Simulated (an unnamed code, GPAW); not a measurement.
# Si(111) with OH, oxygen in 1 back bond: bands and core levels

What would XPS and angle-resolved spectra of Si(111) with OH, oxygen in 1 back bond look like?

Method: DFT, PBE, plane-wave PAW, default files, scalar-relativistic, in the first sound run; inputs show where later runs differ, in the unnamed code and GPAW 26.7.0.

In doubt: warnings of the run leave room for a lower electronic state, so energies may not be the lowest and differences between runs may mislead.

### Step 1. The starting structure

The cell holds 37 atoms: 8 H, 5 O and 24 Si. Its edges and angles: a = 7.679 Å, b = 7.679 Å, c = 24.934 Å, α = 90.0°, β = 90.0°, γ = 60.0°. It derives from Si. How the cell was made: terminated face; group: OH; share of top atoms: 1; rest: H; oxygen in back bonds: 1; lower face: H. Regions: ad, 9 atoms (5 O and 4 H); L1, 4 atoms (4 Si); L2, 4 atoms (4 Si); L3, 4 atoms (4 Si); mid, 4 atoms (4 Si); rest, 12 atoms (8 Si and 4 H). Vacuum lies along c.

### Step 2. Relaxation

The cut or typed positions aren't at rest, and spectra shift with geometry, so the relaxation comes first. 12 atoms are held to stand for the bulk. A dipole correction cancels the field between unlike faces.

input.yaml reads:

```yaml
crystal:
  lattice:
    - [7.6791796437, 0.0, 0.0]
    - [3.8395898218, 6.6503646517, 0.0]
    - [0.0, 0.0, 24.9337769138]
  atoms:
    - { symbol: H, position: [0.114595574, 0.0, 0.719256332] }
    - { symbol: H, position: [0.614595574, 0.0, 0.719256332] }
    - { symbol: H, position: [0.114595574, 0.5, 0.719256332] }
    - { symbol: H, position: [0.614595574, 0.5, 0.719256332] }
    - { symbol: O, position: [0.0, 0.0, 0.703213836] }
    - { symbol: O, position: [0.5, 0.0, 0.703213836] }
    - { symbol: O, position: [0.0, 0.5, 0.703213836] }
    - { symbol: O, position: [0.5, 0.5, 0.703213836] }
    - { symbol: O, position: [0.897870705, 0.20425859, 0.634556909] }
    - { symbol: Si, position: [0.0, 0.0, 0.634231106] }
    - { symbol: Si, position: [0.5, 0.0, 0.634231106] }
    - { symbol: Si, position: [0.0, 0.5, 0.634231106] }
    - { symbol: Si, position: [0.5, 0.5, 0.634231106] }
    - { symbol: Si, position: [0.833333333, 0.333333333, 0.59076585] }
    - { symbol: Si, position: [0.333333333, 0.333333333, 0.59076585] }
    - { symbol: Si, position: [0.833333333, 0.833333333, 0.59076585] }
    - { symbol: Si, position: [0.333333333, 0.833333333, 0.59076585] }
    - { symbol: Si, position: [0.833333333, 0.333333333, 0.496465698] }
    - { symbol: Si, position: [0.333333333, 0.333333333, 0.496465698] }
    - { symbol: Si, position: [0.833333333, 0.833333333, 0.496465698] }
    - { symbol: Si, position: [0.333333333, 0.833333333, 0.496465698] }
    - { symbol: Si, position: [0.166666667, 0.166666667, 0.465032313] }
    - { symbol: Si, position: [0.666666667, 0.166666667, 0.465032313] }
    - { symbol: Si, position: [0.166666667, 0.666666667, 0.465032313] }
    - { symbol: Si, position: [0.666666667, 0.666666667, 0.465032313] }
    - { symbol: Si, position: [0.166666667, 0.166666667, 0.370732161] }
    - { symbol: Si, position: [0.666666667, 0.166666667, 0.370732161] }
    - { symbol: Si, position: [0.166666667, 0.666666667, 0.370732161] }
    - { symbol: Si, position: [0.666666667, 0.666666667, 0.370732161] }
    - { symbol: Si, position: [0.0, 0.0, 0.339298776] }
    - { symbol: Si, position: [0.5, 0.0, 0.339298776] }
    - { symbol: Si, position: [0.0, 0.5, 0.339298776] }
    - { symbol: Si, position: [0.5, 0.5, 0.339298776] }
    - { symbol: H, position: [0.0, 0.0, 0.280743668] }
    - { symbol: H, position: [0.5, 0.0, 0.280743668] }
    - { symbol: H, position: [0.0, 0.5, 0.280743668] }
    - { symbol: H, position: [0.5, 0.5, 0.280743668] }
kpoints:
  mp_grid: { grid: [3, 3, 1] }
scf:
  occupations: { method: fermi_dirac, width: 0.02 }
  n_extra_bands: 26
hamiltonian:
  xc: pbe
  pseudopotentials: { kind: paw }
output:
  forces: true
  write_potential: true
  volumetric_format: []
efield:
  axis: 3
  dipole_correction: true
relax:
  f_tol: 0.03
  max_steps: 70
  constraints: [{ sites: [25, 26, 27, 28, 29, 30, 31, 32, 33, 34, 35, 36] }]
```

Run with:

```console
dft run input.yaml --threads 8 --pin off --max-ram 24576MiB --backend cpu --events-out ev --progress --plain --runs-dir out
```

Numbers of over 12 decimals in the logs are rounded to 6 here.

What it wrote:

```text
scf.n_extra_bands = 26 over 67 filled bands (N_el = 134.0): the run solves 93 bands
Engine: dft, aarch64-unknown-linux-gnu
Pseudopotentials: kind: paw
Pseudopotential: H, paw, valence charge 1, recommended cutoff 420 eV (normal), H.paw
Pseudopotential: O, paw, valence charge 6, recommended cutoff 420 eV (normal), O.paw
Pseudopotential: Si, paw, valence charge 4, recommended cutoff 420 eV (normal), Si.paw
Functional definition: PBE
  parameter kappa = 0.804
  parameter beta = 0.066725
  exchange = pbe_x(kappa = kappa, mu = beta*pi^2/3)
  correlation = pbe_c(beta = beta)
Crystal: 37 atoms, lattice volume = 1273.352 Å³
Basis set: ecut = 420 eV, 24833 PW (Γ), exchange–correlation on 108×108×360 points (8 copies of the dense FFT grid, shifted against one another)
Bands: 93, of which v1, the nominal top of the filled ones, is band 67 counted from 1 (66 counted from 0)
Symmetry: 1 space group operations
Space group: P1 (ITA 1), of the structure as read, at distance tolerance 1.1e-4 Å
k-points: 5 of 9 (time reversal used)
Non-local potential: H, projectors of the file, l = 0: 2, l = 1: 1
Non-local potential: O, projectors of the file, l = 0: 2, l = 1: 2, l = 2: 1
Non-local potential: Si, projectors of the file, l = 0: 2, l = 1: 2, l = 2: 2
PAW form: soft (Blöchl's): semilocal exchange-correlation on the pseudo side does not see the compensation charge
PAW one-centre angular grid: H, 110 points (default); XC on 64 Gauss nodes
PAW one-centre angular grid: O, 110 points (default); XC on 64 Gauss nodes
PAW one-centre angular grid: Si, 110 points (default); XC on 64 Gauss nodes
Initial density: superposition of atomic densities (neutral atoms: chi_scale 0, normalization atom), corrected by the library's trained network
Initial wavefunctions: pseudopotential atomic-orbital guess
Functional: x = pbe(κ = 0.804, μ = 0.219515), c = pbe(β = 0.066725)
SCF iter   1: F=—  HF=-18218.303548 eV  |F-HF|=—  |Δ(HF+E_count)|=         —  Δρ=2.73e-3  dr2=3.94e-1  ethr=1.77e-3  p=-0.104 e·Å  D=-1.48e-2 V/Å  ΔV_dip=0.37 eV  dr2_dipole=9.72e-4  V_vac-E_F(+/−)=3.78/3.41 eV  ⟨swp⟩=8.2  Hψ=2542  notcnv=0  defer=45
efield: sawtooth ramp at fractional position 0.9500 (placed from the atoms, in the widest stretch of the axis that holds none; the zero of the levels goes with the place), width 0.1000; the density the first Hamiltonian is built on has a dipole p = -0.104 e·Å; the dipole correction subtracts the counter field D = -1.48e-2 V/Å, which shifts the + side's vacuum level by +0.37 eV against the − side's; the planar-averaged density in the ramp window peaks in size at 7.1e-6 e/Å³
preconditioner: auto → Resta (q_TF=auto, 1.875 Å⁻¹)  ε∞=3.0  [insulator: Δε(μ)=0.469 eV  Ē_g=8.105 eV  σ=0.020 eV  W_gap=1.00  n_scr=134 (ndim 8)  ℏωp=11.6 eV  f_vac=0.493  D(μ)=0.00/eV (n_scr^D=0)  ε∞_Penn≈3.0  vacuum switching on, ρ_ref=4.8e-3 e/Å³]
SCF iter   2: F=—  HF=-18218.253399 eV  |F-HF|=—  |Δ(HF+E_count)|=   5.01e-2  Δρ=1.58e-3  dr2=4.57e-2  ethr=2.94e-4  p=-0.120 e·Å  D=-1.70e-2 V/Å  ΔV_dip=0.42 eV  dr2_dipole=2.62e-3  V_vac-E_F(+/−)=4.04/3.62 eV  ⟨swp⟩=3.8  Hψ=758  notcnv=0  defer=94
SCF iter   3: F=—  HF=-18218.251779 eV  |F-HF|=—  |Δ(HF+E_count)|=   1.62e-3  Δρ=6.95e-4  dr2=1.08e-2  ethr=3.41e-5  p=-0.091 e·Å  D=-1.30e-2 V/Å  ΔV_dip=0.32 eV  dr2_dipole=1.96e-3  V_vac-E_F(+/−)=3.97/3.64 eV  ⟨swp⟩=3.0  Hψ=752  notcnv=0  defer=94
SCF iter   4: F=—  HF=-18218.252503 eV  |F-HF|=—  |Δ(HF+E_count)|=   7.25e-4  Δρ=4.17e-4  dr2=6.02e-3  ethr=8.09e-6  p=-0.120 e·Å  D=-1.71e-2 V/Å  ΔV_dip=0.43 eV  dr2_dipole=2.07e-3  V_vac-E_F(+/−)=4.02/3.59 eV  ⟨swp⟩=3.0  Hψ=826  notcnv=0  defer=94
SCF iter   5: F=—  HF=-18218.252202 eV  |F-HF|=—  |Δ(HF+E_count)|=   3.02e-4  Δρ=1.55e-4  dr2=3.51e-4  ethr=4.49e-6  p=-0.105 e·Å  D=-1.49e-2 V/Å  ΔV_dip=0.37 eV  dr2_dipole=1.98e-6  V_vac-E_F(+/−)=4.01/3.64 eV  ⟨swp⟩=1.8  Hψ=484  notcnv=0  defer=94
SCF iter   6: F=—  HF=-18218.252338 eV  |F-HF|=—  |Δ(HF+E_count)|=   1.36e-4  Δρ=5.20e-5  dr2=4.42e-5  ethr=2.62e-7  p=-0.104 e·Å  D=-1.48e-2 V/Å  ΔV_dip=0.37 eV  dr2_dipole=1.13e-6  V_vac-E_F(+/−)=4.01/3.64 eV  ⟨swp⟩=2.0  Hψ=748  notcnv=0  defer=94
SCF iter   7: F=-18218.252363 eV  HF=-18218.252361 eV  |F-HF|=2.31e-6  |Δ(HF+E_count)|=   2.27e-5  Δρ=1.95e-5  dr2=5.32e-6  ethr=1.68e-8  p=-0.104 e·Å  D=-1.48e-2 V/Å  ΔV_dip=0.37 eV  dr2_dipole=4.20e-8  V_vac-E_F(+/−)=4.02/3.65 eV  ⟨swp⟩=12.0  Hψ=4425  notcnv=0
SCF 1 converged in 7 iterations: F = -18218.252363 eV  dr2 = 5.32e-6
  greatest PAW one-centre occupation: 0.917 electrons in one spin orbital (limit 2), on the O atom at site 8 (counted from 0), in its partial waves of l = 0
relax step   1: F+E_penalty+E_count = -18218.25236314 eV  Δ(F+E_penalty+E_count) = +0.000e0 eV  max|allowed force component| = 2.105e1 eV/Å  Δτ_max = 0.0000 Å  (7 SCF iters, dr2 threshold 2.25e-5 eV, accepted)
Initial density: handed on by an earlier stage of this run
Initial wavefunctions: those handed on with the density
iter 1 solved again at ethr=7.01e-4 eV; its pass at ethr=3.10e-3 eV (dr2=9.39e-1 eV) is discarded
SCF iter   1: F=—  HF=-18223.181739 eV  |F-HF|=—  |Δ(HF+E_count)|=         —  Δρ=1.17e-2  dr2=9.91e-1  ethr=7.01e-4  p=-0.104 e·Å  D=-1.48e-2 V/Å  ΔV_dip=0.37 eV  dr2_dipole=6.41e-5  V_vac-E_F(+/−)=4.18/3.81 eV  ⟨swp⟩=1.8  Hψ=2108  notcnv=0  defer=50
efield: sawtooth ramp at fractional position 0.9500 (handed on by an earlier solve), width 0.1000; the density the first Hamiltonian is built on has a dipole p = -0.104 e·Å; the dipole correction subtracts the counter field D = -1.48e-2 V/Å, which shifts the + side's vacuum level by +0.37 eV against the − side's; the planar-averaged density in the ramp window peaks in size at 6.2e-7 e/Å³
preconditioner: auto → Resta (q_TF=auto, 1.875 Å⁻¹)  ε∞=3.1  [insulator: Δε(μ)=0.768 eV  Ē_g=8.071 eV  σ=0.020 eV  W_gap=1.00  n_scr=134 (ndim 8)  ℏωp=11.6 eV  f_vac=0.497  D(μ)=0.00/eV (n_scr^D=0)  ε∞_Penn≈3.1  vacuum switching on, ρ_ref=4.7e-3 e/Å³]
SCF iter   2: F=—  HF=-18222.949025 eV  |F-HF|=—  |Δ(HF+E_count)|=   2.33e-1  Δρ=5.00e-3  dr2=1.66e-1  ethr=7.01e-4  p=-0.106 e·Å  D=-1.51e-2 V/Å  ΔV_dip=0.38 eV  dr2_dipole=5.05e-4  V_vac-E_F(+/−)=4.22/3.84 eV  ⟨swp⟩=3.0  Hψ=755  notcnv=0  defer=50
SCF iter   3: F=—  HF=-18222.925300 eV  |F-HF|=—  |Δ(HF+E_count)|=   2.37e-2  Δρ=2.23e-3  dr2=3.57e-2  ethr=1.24e-4  p=-0.088 e·Å  D=-1.25e-2 V/Å  ΔV_dip=0.31 eV  dr2_dipole=3.62e-4  V_vac-E_F(+/−)=4.16/3.85 eV  ⟨swp⟩=2.0  Hψ=905  notcnv=0  defer=94
[...]
SCF iter   8: F=-18225.490159 eV  HF=-18225.490159 eV  |F-HF|=1.72e-8  |Δ(HF+E_count)|=   6.53e-8  Δρ=1.31e-6  dr2=2.80e-8  ethr=7.46e-11  p=-0.092 e·Å  D=-1.31e-2 V/Å  ΔV_dip=0.33 eV  dr2_dipole=1.16e-10  V_vac-E_F(+/−)=4.41/4.08 eV  ⟨swp⟩=10.0  Hψ=3104  notcnv=0
SCF 28 converged in 8 iterations: F = -18225.490159 eV  dr2 = 2.80e-8
relax step  28: F+E_penalty+E_count = -18225.49015901 eV  Δ(F+E_penalty+E_count) = -1.003e-4 eV  max|allowed force component| = 2.286e-2 eV/Å  Δτ_max = 0.0141 Å  (8 SCF iters, accepted)
NSCF: frozen V_eff on 5 k-points
the band table was solved once a step of the walk had ended and its energy, with any forces and stress, was formed, with the checks that follow a solve (3054 applications of the Hamiltonian). They found nothing against the state; the energy, forces and stress were not computed again (output.eigenvalues in the input reference)
WARN: The output density's exchange-correlation potential varies sharply where the density is thin. Do not read a vacuum level from v_tot or v_xc, or from such a field of the output density. On a cell that repeats whose density bears no net charge and no dipole along the vacuum's axis use v_es (v_loc + v_h of the components); under efield.dipole_correction with no amplitude use v_es + v_field, which holds any externa [...]
SCF converged after 8 iterations
Free energy (F): -18225.490159 eV
Harris-Foulkes:  -18225.490159 eV  (|F-HF|=1.72e-8)
Internal energy: -18225.490159 eV  (E = F + TS)
E sigma→0 (E₀):  -18225.490159 eV
Fermi energy:    0.314718 eV
Dipole field:    D = -0.013085 V/Å  (p = -0.092081 e·Å, saw-weighted, corrected)
Work function:   Φ+ = 4.4108 eV   Φ− = 4.0846 eV
Levels:          The Fermi level and band energies are counted from a zero that moves with the ramp; work functions are not
--- Per-component energies (eV) ---
  E_band       = -859.867226
  E_kinetic    = 1968.386175
  E_local      = -42102.482159  (includes V_loc(G=0)·N_el)
  E_nonlocal   = 876.444107
  E_hartree    = 20164.222120
  E_xc         = -1764.899060
  E_vxc        = -1684.384122  (∫ρ·V_xc dr)
  E_paw        = -13105.286049  (= ΣΔE_a)
  E_vpaw       = -247.465737  (= ΣTr[D̂ρ^β])
  E_aug_tail   = 0.002821  (compensation charges beyond the density's cutoff)
  E_efield     = 0.000602  (sawtooth field / dipole correction)
  E_vefield    = 1.200009  (∫n·V_field dr)
  E_ewald      = 15738.121283
  E_smearing   = -0.000000  (= −TS)
  E_closure    = -0.000000  (closes the sum)
  Σ components = -18225.490159   (vs F -18225.490159, Δ=0.00e0)
--- Forces (eV/Å), atoms counted from 1 ---
  atom   1  H      0.00681951     0.00272210    -0.00394127
  atom   2  H     -0.00967557    -0.01813730    -0.00608402
  atom   3  H     -0.00697861     0.00016020    -0.00149210
  atom   4  H     -0.00092407    -0.00083297     0.00163912
  atom   5  O     -0.00397782    -0.00239933     0.00517533
  atom   6  O      0.01040064     0.02285648     0.00679826
  atom   7  O      0.00578039     0.00109713     0.00367499
  atom   8  O      0.00255770    -0.00047711     0.00018584
  atom   9  O      0.00216008    -0.00104641    -0.00255103
  atom  10  Si    -0.00132434    -0.00060141    -0.00190966
  atom  11  Si    -0.00281525    -0.00236910     0.00049749
  atom  12  Si    -0.00110914     0.00255227    -0.00356970
  atom  13  Si    -0.00290592    -0.00074086    -0.00195628
  atom  14  Si    -0.00010099    -0.00018069     0.00198882
  atom  15  Si     0.00010300    -0.00005848    -0.00005386
  atom  16  Si     0.00057050     0.00092523     0.00024984
  atom  17  Si     0.00086982    -0.00073688    -0.00018448
  atom  18  Si    -0.00124135     0.00045481     0.00081553
  atom  19  Si     0.00018373     0.00003617     0.00041271
  atom  20  Si    -0.00006305     0.00076170     0.00015246
  atom  21  Si    -0.00087260    -0.00144227     0.00069043
  atom  22  Si     0.00002624     0.00043616     0.00024931
  atom  23  Si    -0.00014653     0.00007650    -0.00027796
  atom  24  Si     0.00014392     0.00000046    -0.00052630
  atom  25  Si    -0.00018419    -0.00018044     0.00014430
  atom  26  Si    -0.00544983     0.07986127    -0.09970462
  atom  27  Si     0.00993726     0.06689533    -0.09342068
  atom  28  Si     0.01121073    -0.01713937    -0.13536980
  atom  29  Si    -0.01358848    -0.13547551     0.02098513
  atom  30  Si    -0.00286493    -0.00780915     0.86859281
  atom  31  Si     0.00178497     0.03247493     0.91355574
  atom  32  Si    -0.00555104    -0.01030406     0.81345610
  atom  33  Si     0.00596294    -0.00363661     0.80711023
  atom  34  H      0.00202775     0.00328756    -0.77170480
  atom  35  H     -0.00020492    -0.02390388    -0.76665376
  atom  36  H      0.00584214     0.00945441    -0.77797492
  atom  37  H     -0.00633401     0.00343241    -0.77892416
  max |Σ_I F_I| component: 7.50e-5 eV/Å
--- Band table (eV; the first three rows and the last of 5) ---
  k-point 0: bands = [... 63 lower, -0.8195, -0.6189, -0.3699, -0.2090, 0.8166, 0.8811, 0.9352, 1.3089, ... 22 higher]
  k-point 1: bands = [... 63 lower, -1.4240, -1.1512, -0.8141, -0.2080, 0.9853, 1.3770, 1.6832, 1.7388, ... 22 higher]
  k-point 2: bands = [... 63 lower, -1.4749, -1.2444, -0.9967, -0.7068, 1.0409, 1.5434, 1.6800, 1.7653, ... 22 higher]
  k-point 4: bands = [... 63 lower, -1.6278, -1.4702, -1.4085, -0.9449, 1.6508, 1.9687, 2.1729, 2.2939, ... 22 higher]
--- Relaxed structure (28 steps of the walk, 25 accepted, 0 SCFs on fresh bases) ---
  F+E_penalty+E_count = -18225.49015901 eV   max|allowed force component| = 2.286e-2 eV/Å
  atoms:
    - { symbol: H, position: [0.227026, -0.264704, 0.702387] }
    - { symbol: H, position: [0.474553, 0.110465, 0.710930] }
    - { symbol: H, position: [-0.00371391, 0.630251, 0.705099] }
    - { symbol: H, position: [0.589931, 0.531421, 0.707182] }
    - { symbol: O, position: [0.082441, -0.174081, 0.694935] }
    - { symbol: O, position: [0.497216, -0.00773392, 0.691053] }
    - { symbol: O, position: [-0.023968, 0.521939, 0.691072] }
    - { symbol: O, position: [0.477454, 0.527907, 0.690225] }
    - { symbol: O, position: [0.897407, 0.177512, 0.643918] }
    - { symbol: Si, position: [0.030878, -0.065904, 0.634547] }
    - { symbol: Si, position: [0.497062, 0.010317, 0.624064] }
    - { symbol: Si, position: [-0.0065971, 0.513205, 0.624038] }
    - { symbol: Si, position: [0.488489, 0.520736, 0.621673] }
    - { symbol: Si, position: [0.821144, 0.355960, 0.596420] }
    - { symbol: Si, position: [0.328188, 0.344262, 0.592926] }
    - { symbol: Si, position: [0.826837, 0.837491, 0.589540] }
    - { symbol: Si, position: [0.329435, 0.848359, 0.589683] }
    - { symbol: Si, position: [0.837513, 0.324495, 0.500349] }
    - { symbol: Si, position: [0.332949, 0.334736, 0.497852] }
    - { symbol: Si, position: [0.832706, 0.832749, 0.495848] }
    - { symbol: Si, position: [0.333891, 0.834025, 0.495857] }
    - { symbol: Si, position: [0.166984, 0.167523, 0.465278] }
    - { symbol: Si, position: [0.665942, 0.166591, 0.465306] }
    - { symbol: Si, position: [0.166805, 0.666659, 0.465122] }
    - { symbol: Si, position: [0.669937, 0.659850, 0.466010] }
    - { symbol: Si, position: [0.166667, 0.166667, 0.370732161] }
    - { symbol: Si, position: [0.666667, 0.166667, 0.370732161] }
    - { symbol: Si, position: [0.166666667, 0.666667, 0.370732161] }
    - { symbol: Si, position: [0.666666667, 0.666667, 0.370732161] }
    - { symbol: Si, position: [0.0, 0.0, 0.339299] }
    - { symbol: Si, position: [0.5, 0.0, 0.339299] }
    - { symbol: Si, position: [0.0, 0.500000, 0.339299] }
    - { symbol: Si, position: [0.5, 0.500000, 0.339299] }
    - { symbol: H, position: [0.0, 0.0, 0.280743668] }
    - { symbol: H, position: [0.5, 0.0, 0.280743668] }
    - { symbol: H, position: [0.0, 0.500000, 0.280743668] }
    - { symbol: H, position: [0.5, 0.500000, 0.280743668] }
```

Elapsed: 4.9 min, on 8 threads of Arm Neoverse V1, shared host; peak memory 2.9 GiB.

[end of part 1 of 5]

[Logs are printed without paths, hosts, clocks, repeated set-up lines and the standing remarks that a program may print on its own settings, such as how far it seeks lower states.]

[Hosts, paths, dates, database ids (printed as entryN), source tags and the programs' standing remarks are cut or masked in the printed files.]

[Maps of the electrostatic potential energy from the unnamed code leave out the sawtooth potential of an applied field or a dipole correction, so their vacuum need not be flat; work functions include it.]
